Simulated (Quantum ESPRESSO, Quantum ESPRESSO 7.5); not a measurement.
# 1T-HfS2, 1 layer: parallel layout and speed

Aim: which layout of ranks, pools and threads brings 1T-HfS2, 1 layer to self-consistency fastest, and whether the result stays the same.

Calculated with Quantum ESPRESSO 7.5; plane-wave DFT, PBE, GBRV ultrasoft pseudopotentials.

## (1) The starting structure

The cell holds 3 atoms: 2 S and 1 Hf. Its edges and angles: a = 3.640 Å, b = 3.640 Å, c = 20.212 Å, α = 90.0°, β = 90.0°, γ = 120.0°. It derives from HfS2. Vacuum lies along c.

## (2) Ground state: 4 ranks, 4 pools, 1 thread a rank

The first run is the reference of the series.

c0.in

```
&control
  prefix = 'c0'
  outdir = './out'
  pseudo_dir = './pseudo'
  calculation = 'scf'
  tprnfor = .true.
/
&system
  ibrav = 0
  nat = 3
  ntyp = 2
  ecutwfc = 40
  ecutrho = 200
  occupations = 'smearing'
  smearing = 'fd'
  degauss = 0.004
  assume_isolated = 'esm'
  esm_bc = 'bc1'
/
&electrons
  conv_thr = 1e-07
  mixing_beta = 0.4
  electron_maxstep = 120
  mixing_mode = 'local-TF'
/
ATOMIC_SPECIES
  S   32.0600  s_pbe_v1.4.uspp.F.UPF
  Hf  178.4900  hf_pbe_v1.uspp.F.UPF
CELL_PARAMETERS angstrom
  3.64000000000000 0.00000000000000 0.00000000000000
  -1.82000000000000 3.15233246977536 0.00000000000000
  0.00000000000000 0.00000000000000 20.21215919074174
ATOMIC_POSITIONS crystal
  S   0.666666666667 0.333333333333 -0.079461060059
  Hf  0.000000000000 0.000000000000 0.000000000000
  S   0.333333333333 0.666666666667 0.079461060059
K_POINTS automatic
  6 6 1 0 0 0
```

Run with:

```sh
$ OMP_NUM_THREADS=1 mpirun -n 4 pw.x -nk 4 -in c0.in > c0.out
```

The program printed:

```text
Program PWSCF v.7.5 starts
[citation notice left out]

     Parallel version (MPI & OpenMP), running on       4 processor cores
     Number of MPI processes:                 4
     Threads/MPI process:                     1

     MPI processes distributed on     1 nodes
[...]
Current dimensions of program PWSCF are:
     Max number of different atomic species (ntypx) = 10
     Max number of k-points (npk) =  40000
     Max angular momentum in pseudopotentials (lmaxx) =  4
     Message from routine setup:
     using ibrav=0 with symmetry is DISCOURAGED, use correct ibrav instead

     K-points division:     npool     =       4
     Subspace diagonalization in iterative solution of the eigenvalue problem:
     a serial algorithm will be used

     G-vector sticks info
     --------------------
     sticks:   dense  smooth     PW     G-vecs:    dense   smooth      PW
     Sum         649     511    163                74811    53391    8851

     Using Slab Decomposition

     bravais-lattice index     =            0
     lattice parameter (alat)  =       6.8786  a.u.
     unit-cell volume          =    1565.1022 (a.u.)^3
     number of atoms/cell      =            3
     number of atomic types    =            2
     number of electrons       =        24.00
     number of Kohn-Sham states=           16
     kinetic-energy cutoff     =      40.0000  Ry
     charge density cutoff     =     200.0000  Ry
     scf convergence threshold =      1.0E-07
     mixing beta               =       0.4000
     number of iterations used =            8  local-TF  mixing
     Exchange-correlation= SLA  PW   PBE  PBE
                           (   1   4   3   4   0   0   0)

     Effective Screening Medium Method
     =================================
     Boundary Conditions: Vacuum-Slab-Vacuum
     total charge in unit cell        =   0.0000
     grid points for fit at edges     =        4

     celldm(1)=   6.878603  celldm(2)=   0.000000  celldm(3)=   0.000000
     celldm(4)=   0.000000  celldm(5)=   0.000000  celldm(6)=   0.000000

     crystal axes: (cart. coord. in units of alat)
               a(1) = (   1.000000   0.000000   0.000000 )
               a(2) = (  -0.500000   0.866025   0.000000 )
               a(3) = (   0.000000   0.000000   5.552791 )

     reciprocal axes: (cart. coord. in units 2 pi/alat)
               b(1) = (  1.000000  0.577350 -0.000000 )
               b(2) = (  0.000000  1.154701  0.000000 )
               b(3) = (  0.000000 -0.000000  0.180090 )

     PseudoPot. # 1 for S  read from file:
     ./pseudo/s_pbe_v1.4.uspp.F.UPF
     Pseudo is Ultrasoft + core correction, Zval =  6.0
     Generated by new atomic code, or converted to UPF format
     Using radial grid of  907 points,  6 beta functions with:
                l(1) =   0
                l(2) =   0
                l(3) =   1
                l(4) =   1
                l(5) =   2
                l(6) =   2
     Q(r) pseudized with  8 coefficients,  rinner =    1.300   1.300   1.300
                                                       1.300   1.300

     PseudoPot. # 2 for Hf read from file:
     ./pseudo/hf_pbe_v1.uspp.F.UPF
     Pseudo is Ultrasoft + core correction, Zval = 12.0
     Generated by new atomic code, or converted to UPF format
     Using radial grid of  921 points,  8 beta functions with:
                l(1) =   0
                l(2) =   0
                l(3) =   0
                l(4) =   1
                l(5) =   1
                l(6) =   2
                l(7) =   2
                l(8) =   3
     Q(r) pseudized with  6 coefficients,  rinner =    1.200   1.200   1.200
                                                       1.200   1.200   1.200
                                                       1.200

     atomic species   valence    mass     pseudopotential
     S                 6.00    32.06000     S ( 1.00)
     Hf               12.00   178.49000     Hf( 1.00)

     12 Sym. Ops., with inversion, found

   Cartesian axes

     site n.     atom                  positions (alat units)
         1        S      tau(   1) = (   0.5000000   0.2886751  -0.4412307  )
         2        Hf     tau(   2) = (   0.0000000   0.0000000   0.0000000  )
         3        S      tau(   3) = (  -0.0000000   0.5773503   0.4412307  )

     number of k points=     7  Fermi-Dirac smearing, width (Ry)=  0.0040
                       cart. coord. in units 2pi/alat
        k(    1) = (   0.0000000   0.0000000   0.0000000), wk =   0.0555556
        k(    2) = (   0.0000000   0.1924501   0.0000000), wk =   0.3333333
        k(    3) = (   0.0000000   0.3849002   0.0000000), wk =   0.3333333
        k(    4) = (   0.0000000  -0.5773503   0.0000000), wk =   0.1666667
        k(    5) = (   0.1666667   0.2886751   0.0000000), wk =   0.3333333
        k(    6) = (   0.1666667   0.4811252   0.0000000), wk =   0.6666667
        k(    7) = (   0.3333333   0.5773503   0.0000000), wk =   0.1111111

     Dense  grid:    74811 G-vectors     FFT dimensions: (  32,  32, 180)

     Smooth grid:    53391 G-vectors     FFT dimensions: (  27,  27, 160)

     Estimated max dynamical RAM per process >     172.16 MB

     Estimated total dynamical RAM >     633.83 MB

     Check: negative core charge=   -0.000014

     Initial potential from superposition of free atoms

     starting charge      21.9999, renormalised to      24.0000

     negative rho (up, down):  1.138E-01 0.000E+00
     Starting wfcs are   21 randomized atomic wfcs

     total cpu time spent up to now is        3.8 secs

     per-process dynamical memory:    58.2 Mb

     Self-consistent Calculation

     iteration #  1     ecut=    40.00 Ry     beta= 0.40
     Davidson diagonalization with overlap
     ethr =  1.00E-02,  avg # of iterations =  6.0

     negative rho (up, down):  1.041E-01 0.000E+00

     total cpu time spent up to now is        6.4 secs

     total energy              =    -207.72608674 Ry
     estimated scf accuracy    <       1.04965465 Ry

     iteration #  2     ecut=    40.00 Ry     beta= 0.40
[...]
negative rho (up, down):  8.185E-02 0.000E+00

[...]
total energy              =    -207.20450426 Ry
     estimated scf accuracy    <       0.70038878 Ry

     iteration #  3     ecut=    40.00 Ry     beta= 0.40
[...]
negative rho (up, down):  8.340E-02 0.000E+00

[...]
total energy              =    -207.52922438 Ry
     estimated scf accuracy    <       0.32400284 Ry

     iteration #  4     ecut=    40.00 Ry     beta= 0.40
[...]
negative rho (up, down):  8.875E-02 0.000E+00

[...]
total energy              =    -207.46516815 Ry
     estimated scf accuracy    <       0.30535399 Ry

     iteration #  5     ecut=    40.00 Ry     beta= 0.40
[...]
negative rho (up, down):  1.072E-01 0.000E+00

[...]
total energy              =    -207.45937780 Ry
     estimated scf accuracy    <       0.06445543 Ry

     iteration #  6     ecut=    40.00 Ry     beta= 0.40
[...]
negative rho (up, down):  1.142E-01 0.000E+00

[...]
total energy              =    -207.52518650 Ry
     estimated scf accuracy    <       0.05674330 Ry

     iteration #  7     ecut=    40.00 Ry     beta= 0.40
[...]
negative rho (up, down):  1.131E-01 0.000E+00

[...]
total energy              =    -207.50356288 Ry
     estimated scf accuracy    <       0.09983829 Ry

     iteration #  8     ecut=    40.00 Ry     beta= 0.40
[...]
negative rho (up, down):  1.089E-01 0.000E+00

[...]
total energy              =    -207.46652169 Ry
     estimated scf accuracy    <       0.05527961 Ry

     iteration #  9     ecut=    40.00 Ry     beta= 0.40
[...]
negative rho (up, down):  1.093E-01 0.000E+00

[...]
total energy              =    -207.50286262 Ry
     estimated scf accuracy    <       0.04509888 Ry

     iteration # 10     ecut=    40.00 Ry     beta= 0.40
[...]
negative rho (up, down):  1.102E-01 0.000E+00

[...]
total energy              =    -207.49769355 Ry
     estimated scf accuracy    <       0.03765078 Ry

     iteration # 11     ecut=    40.00 Ry     beta= 0.40
[...]
negative rho (up, down):  1.117E-01 0.000E+00

[...]
total energy              =    -207.48932206 Ry
     estimated scf accuracy    <       0.02803844 Ry

     iteration # 12     ecut=    40.00 Ry     beta= 0.40
[...]
negative rho (up, down):  1.105E-01 0.000E+00

[...]
total energy              =    -207.48585671 Ry
     estimated scf accuracy    <       0.01081468 Ry

     iteration # 13     ecut=    40.00 Ry     beta= 0.40
[...]
negative rho (up, down):  1.111E-01 0.000E+00

[...]
total energy              =    -207.48840139 Ry
     estimated scf accuracy    <       0.00041320 Ry

     iteration # 14     ecut=    40.00 Ry     beta= 0.40
[...]
c_bands:  2 eigenvalues not converged
     c_bands:  2 eigenvalues not converged
[...]
negative rho (up, down):  1.111E-01 0.000E+00

[...]
total energy              =    -207.48985064 Ry
     estimated scf accuracy    <       0.00008433 Ry

     iteration # 15     ecut=    40.00 Ry     beta= 0.40
[...]
negative rho (up, down):  1.108E-01 0.000E+00

[...]
total energy              =    -207.48977414 Ry
     estimated scf accuracy    <       0.00009073 Ry

     iteration # 16     ecut=    40.00 Ry     beta= 0.40
[...]
negative rho (up, down):  1.110E-01 0.000E+00

[...]
total energy              =    -207.48979970 Ry
     estimated scf accuracy    <       0.00008294 Ry

     iteration # 17     ecut=    40.00 Ry     beta= 0.40
[...]
negative rho (up, down):  1.113E-01 0.000E+00

[...]
total energy              =    -207.48972510 Ry
     estimated scf accuracy    <       0.00006965 Ry

     iteration # 18     ecut=    40.00 Ry     beta= 0.40
[...]
negative rho (up, down):  1.114E-01 0.000E+00

[...]
total energy              =    -207.48963566 Ry
     estimated scf accuracy    <       0.00002870 Ry

     iteration # 19     ecut=    40.00 Ry     beta= 0.40
[...]
negative rho (up, down):  1.113E-01 0.000E+00

[...]
total energy              =    -207.48963040 Ry
     estimated scf accuracy    <       0.00000251 Ry

     iteration # 20     ecut=    40.00 Ry     beta= 0.40
[...]
negative rho (up, down):  1.113E-01 0.000E+00

[...]
total energy              =    -207.48963717 Ry
     estimated scf accuracy    <       0.00000428 Ry

     iteration # 21     ecut=    40.00 Ry     beta= 0.40
[...]
negative rho (up, down):  1.112E-01 0.000E+00

[...]
total energy              =    -207.48963587 Ry
     estimated scf accuracy    <       0.00000240 Ry

     iteration # 22     ecut=    40.00 Ry     beta= 0.40
[...]
negative rho (up, down):  1.113E-01 0.000E+00

[...]
total energy              =    -207.48963242 Ry
     estimated scf accuracy    <       0.00000084 Ry

     iteration # 23     ecut=    40.00 Ry     beta= 0.40
[...]
negative rho (up, down):  1.113E-01 0.000E+00

[...]
End of self-consistent calculation

          k = 0.0000 0.0000 0.0000 (  6593 PWs)   bands (ev):

   -68.7284 -37.2835 -37.2215 -37.2215 -18.8429 -17.8412 -10.4338  -8.3608
    -8.3608  -7.4519  -6.2776  -6.2776  -4.2897  -4.2895  -4.1036  -1.5877

          k = 0.0000 0.1925 0.0000 (  6652 PWs)   bands (ev):

   -68.7270 -37.2759 -37.2630 -37.2313 -18.5757 -17.8080 -10.0971  -9.0165
    -8.2692  -7.7336  -7.0840  -6.7864  -4.5844  -3.6513  -3.5628  -1.9336

          k = 0.0000 0.3849 0.0000 (  6706 PWs)   bands (ev):

   -68.7242 -37.3449 -37.2603 -37.2505 -18.0168 -17.6943 -10.1139  -9.3799
    -8.8431  -8.2866  -7.4853  -7.1817  -5.2011  -2.7914  -2.7652  -1.0689

          k = 0.0000-0.5774 0.0000 (  6706 PWs)   bands (ev):

   -68.7227 -37.3851 -37.2601 -37.2525 -17.8418 -17.4783 -10.7875  -9.3088
    -8.7020  -8.4017  -7.7704  -7.2059  -5.4343  -2.3096  -2.0671  -0.4854

          k = 0.1667 0.2887 0.0000 (  6685 PWs)   bands (ev):

   -68.7249 -37.3167 -37.2647 -37.2531 -18.1417 -17.7510  -9.7073  -9.3882
    -8.8606  -8.1379  -7.8132  -7.1595  -4.1864  -4.0414  -2.5566  -1.7305

          k = 0.1667 0.4811 0.0000 (  6696 PWs)   bands (ev):

   -68.7227 -37.3641 -37.2815 -37.2525 -17.7575 -17.5763 -10.3274  -9.4222
    -8.5999  -8.5164  -8.2017  -7.7336  -4.4929  -3.1051  -2.2023  -1.3986

[...]
the Fermi energy is    -5.8677 ev

!    total energy              =    -207.48963281 Ry
     estimated scf accuracy    <       0.00000007 Ry
     smearing contrib. (-TS)   =      -0.00000419 Ry
     internal energy E=F+TS    =    -207.48962862 Ry

     The total energy is F=E-TS. E is the sum of the following terms:
     one-electron contribution =     454.55397812 Ry
     hartree contribution      =    -231.51830245 Ry
     xc contribution           =     -92.45267624 Ry
     ewald contribution        =    -338.07262805 Ry

     convergence has been achieved in  23 iterations

     negative rho (up, down):  1.113E-01 0.000E+00

     Forces acting on atoms (cartesian axes, Ry/au):

     atom    1 type  1   force =     0.00000000    0.00000000    0.06686278
     atom    2 type  2   force =     0.00000000   -0.00000000    0.00000000
     atom    3 type  1   force =     0.00000000    0.00000000   -0.06686278

     Total force =     0.094558     Total SCF correction =     0.000069

[...]
=------------------------------------------------------------------------------=
   JOB DONE.
=------------------------------------------------------------------------------=
[...]
```

It took 50 s on 4 MPI ranks of Intel Xeon Platinum 8375C at 2.90GHz (Ice Lake), shared host; peak memory 0.63 GiB.

Numbers from this step:

| Property | Result |
| --- | --- |
| free energy | -2823.0403 eV |
| Fermi energy | -5.868 eV |
| valence top, on the run's zero | -6.278 eV |
| conduction bottom, on the run's zero | -5.434 eV |
| gap by band count | 0.8433 eV |
| vacuum line at the lower end of the cell, over the valence top | 6.278 eV |
| vacuum line at the upper end of the cell, over the valence top | 6.278 eV |

Electrostatic potential energy of an electron; zero at the highest filled level of the SCF mesh. Table of potential energy, planar mean by z:

z (Å), potential energy, planar mean (eV) and a bar from the least value:
```
      -10       6.28 ##############################
       -9       6.28 ##############################
       -8       6.28 ##############################
       -7       6.28 ##############################
       -6       6.28 ##############################
       -5       6.28 ##############################
       -4       6.26 ##############################
       -3       5.81 #############################
       -2      -3.51 ####
       -1      -4.04 ###
        0      -5.16 
        1      -4.04 ###
        2      -3.51 ####
        3       5.81 #############################
        4       6.26 ##############################
        5       6.28 ##############################
        6       6.28 ##############################
        7       6.28 ##############################
        8       6.28 ##############################
        9       6.28 ##############################
```

The program's own clock; routines nest. Time by routine:

```csv
routine,wall time (s),calls
PWSCF,48.84,1
electrons,44.29,1
mix_rho,13.61,23
c_bands,11.04,23
sum_band,9.17,23
cegterg,8.64,46
newd,8.47,24
h_psi,6.93,279
vloc_psi,5.91,279
ffts,5.56,2753
fftw,5.52,5302
init_run,3.24,1
v_of_rho,2.42,24
fft,1.5,321
```

The vacuum levels are read from the outermost 0.7 Å of the cell on either side.

The run needed 23 iterations to bring the estimated error under 1e-07 Ry; the largest force on any atom, held or free, is 1.72 eV/Å, so this geometry is far from relaxed and its levels are not those of the real material.

Inside the slab this potential holds the local part of the pseudopotentials, which can be repulsive at the nuclei; only its value in the vacuum has a meaning of its own.

## (3) Ground state: 4 ranks, 2 pools, 1 thread a rank

c1.in is the input of step 2 with these lines changed:

```diff
@@ -1,3 +1,3 @@
 &control
-  prefix = 'c0'
+  prefix = 'c1'
   outdir = './out'
```

Run with:

```sh
$ OMP_NUM_THREADS=1 mpirun -n 4 pw.x -nk 2 -in c1.in > c1.out
```

The program printed:

```text
[banner, memory and clock lines left out]
Program PWSCF v.7.5 starts
[...]
Message from routine setup:
[...]
number of electrons       =        24.00
     number of Kohn-Sham states=           16
     kinetic-energy cutoff     =      40.0000  Ry
     charge density cutoff     =     200.0000  Ry
[...]
number of k points=     7  Fermi-Dirac smearing, width (Ry)=  0.0040
[...]
Dense  grid:    74811 G-vectors     FFT dimensions: (  32,  32, 180)
[...]
negative rho (up, down):  1.138E-01 0.000E+00
     Starting wfcs are   21 randomized atomic wfcs
[...]
negative rho (up, down):  1.041E-01 0.000E+00
[...]
estimated scf accuracy    <       1.05006559 Ry
[...]
negative rho (up, down):  8.179E-02 0.000E+00
[...]
estimated scf accuracy    <       0.70090604 Ry
[...]
negative rho (up, down):  8.328E-02 0.000E+00
[...]
estimated scf accuracy    <       0.30970812 Ry
[...]
negative rho (up, down):  8.777E-02 0.000E+00
[...]
estimated scf accuracy    <       0.29477589 Ry
[...]
negative rho (up, down):  1.024E-01 0.000E+00
[...]
estimated scf accuracy    <       0.07049291 Ry
[...]
negative rho (up, down):  1.111E-01 0.000E+00
[...]
estimated scf accuracy    <       0.02280040 Ry
[...]
negative rho (up, down):  1.113E-01 0.000E+00
[...]
estimated scf accuracy    <       0.06418549 Ry
[...]
negative rho (up, down):  1.118E-01 0.000E+00
[...]
estimated scf accuracy    <       0.07451757 Ry
[...]
negative rho (up, down):  1.111E-01 0.000E+00
[...]
estimated scf accuracy    <       0.02736825 Ry
[...]
negative rho (up, down):  1.122E-01 0.000E+00
[...]
estimated scf accuracy    <       0.01325292 Ry
[...]
negative rho (up, down):  1.127E-01 0.000E+00
[...]
estimated scf accuracy    <       0.00183047 Ry
[...]
negative rho (up, down):  1.116E-01 0.000E+00
[...]
estimated scf accuracy    <       0.00329886 Ry
[...]
negative rho (up, down):  1.108E-01 0.000E+00
[...]
estimated scf accuracy    <       0.00248931 Ry
[...]
negative rho (up, down):  1.087E-01 0.000E+00
[...]
estimated scf accuracy    <       0.00077346 Ry
[...]
negative rho (up, down):  1.107E-01 0.000E+00
[...]
estimated scf accuracy    <       0.00437768 Ry
[...]
negative rho (up, down):  1.123E-01 0.000E+00
[...]
estimated scf accuracy    <       0.00030747 Ry
[...]
negative rho (up, down):  1.113E-01 0.000E+00
[...]
estimated scf accuracy    <       0.00071723 Ry
[...]
negative rho (up, down):  1.118E-01 0.000E+00
[...]
estimated scf accuracy    <       0.00010599 Ry
[...]
negative rho (up, down):  1.116E-01 0.000E+00
[...]
estimated scf accuracy    <       0.00002243 Ry
[...]
negative rho (up, down):  1.114E-01 0.000E+00
[...]
estimated scf accuracy    <       0.00000218 Ry
[...]
negative rho (up, down):  1.113E-01 0.000E+00
[...]
estimated scf accuracy    <       0.00000147 Ry
[...]
negative rho (up, down):  1.113E-01 0.000E+00
[...]
estimated scf accuracy    <       0.00000011 Ry
[...]
negative rho (up, down):  1.113E-01 0.000E+00
[...]
estimated scf accuracy    <       0.00000064 Ry
[...]
negative rho (up, down):  1.113E-01 0.000E+00
[...]
estimated scf accuracy    <       0.00000045 Ry
[...]
negative rho (up, down):  1.113E-01 0.000E+00
[...]
estimated scf accuracy    <       0.00000042 Ry
[...]
negative rho (up, down):  1.113E-01 0.000E+00
[...]
estimated scf accuracy    <       0.00000053 Ry
[...]
negative rho (up, down):  1.113E-01 0.000E+00
[...]
the Fermi energy is    -5.8665 ev
!    total energy              =    -207.48963297 Ry
     estimated scf accuracy    <       0.00000009 Ry
     smearing contrib. (-TS)   =      -0.00000419 Ry
     internal energy E=F+TS    =    -207.48962878 Ry
[...]
one-electron contribution =     454.56096799 Ry
     hartree contribution      =    -231.52524841 Ry
     xc contribution           =     -92.45272032 Ry
     ewald contribution        =    -338.07262805 Ry
     convergence has been achieved in  27 iterations
     negative rho (up, down):  1.113E-01 0.000E+00
[...]
Total force =     0.094025     Total SCF correction =     0.000911
[...]
```

It took 59 s on 4 MPI ranks; peak memory 0.75 GiB; 3.9 min of CPU time.

This step gave:

- Fermi energy: -5.867 eV
- valence top, on the run's zero: -6.277 eV
- conduction bottom, on the run's zero: -5.433 eV
- gap by band count: 0.8436 eV
- vacuum line at the lower end of the cell, over the valence top: 6.277 eV
- vacuum line at the upper end of the cell, over the valence top: 6.277 eV

The program's own clock; routines nest. Time by routine:

```csv
routine,wall time (s),calls
PWSCF,58.02,1
electrons,55.31,1
c_bands,19.99,27
cegterg,16.67,108
h_psi,13.88,691
vloc_psi,12.21,691
fftw,12.19,12746
sum_band,11.91,27
mix_rho,11.45,27
newd,10.43,28
ffts,5.22,3241
v_of_rho,1.78,28
init_run,1.7,1
calbec,1.17,815
```

Counted from each run's own zero (the valence top), the vacuum level differs from the first run's by -1 meV.

(Part 1 of 3 ends here.)

[Logs are printed without paths, hosts, clocks, repeated set-up lines and the standing remarks that a program may print on its own settings, such as how far it seeks lower states.]

[Hosts, paths, dates, database ids (printed as entryN), source tags and the programs' standing remarks are cut or masked in the printed files.]

[Maps of the electrostatic potential energy from the unnamed code leave out the sawtooth potential of an applied field or a dipole correction, so their vacuum need not be flat; planar profiles and work functions include it.]
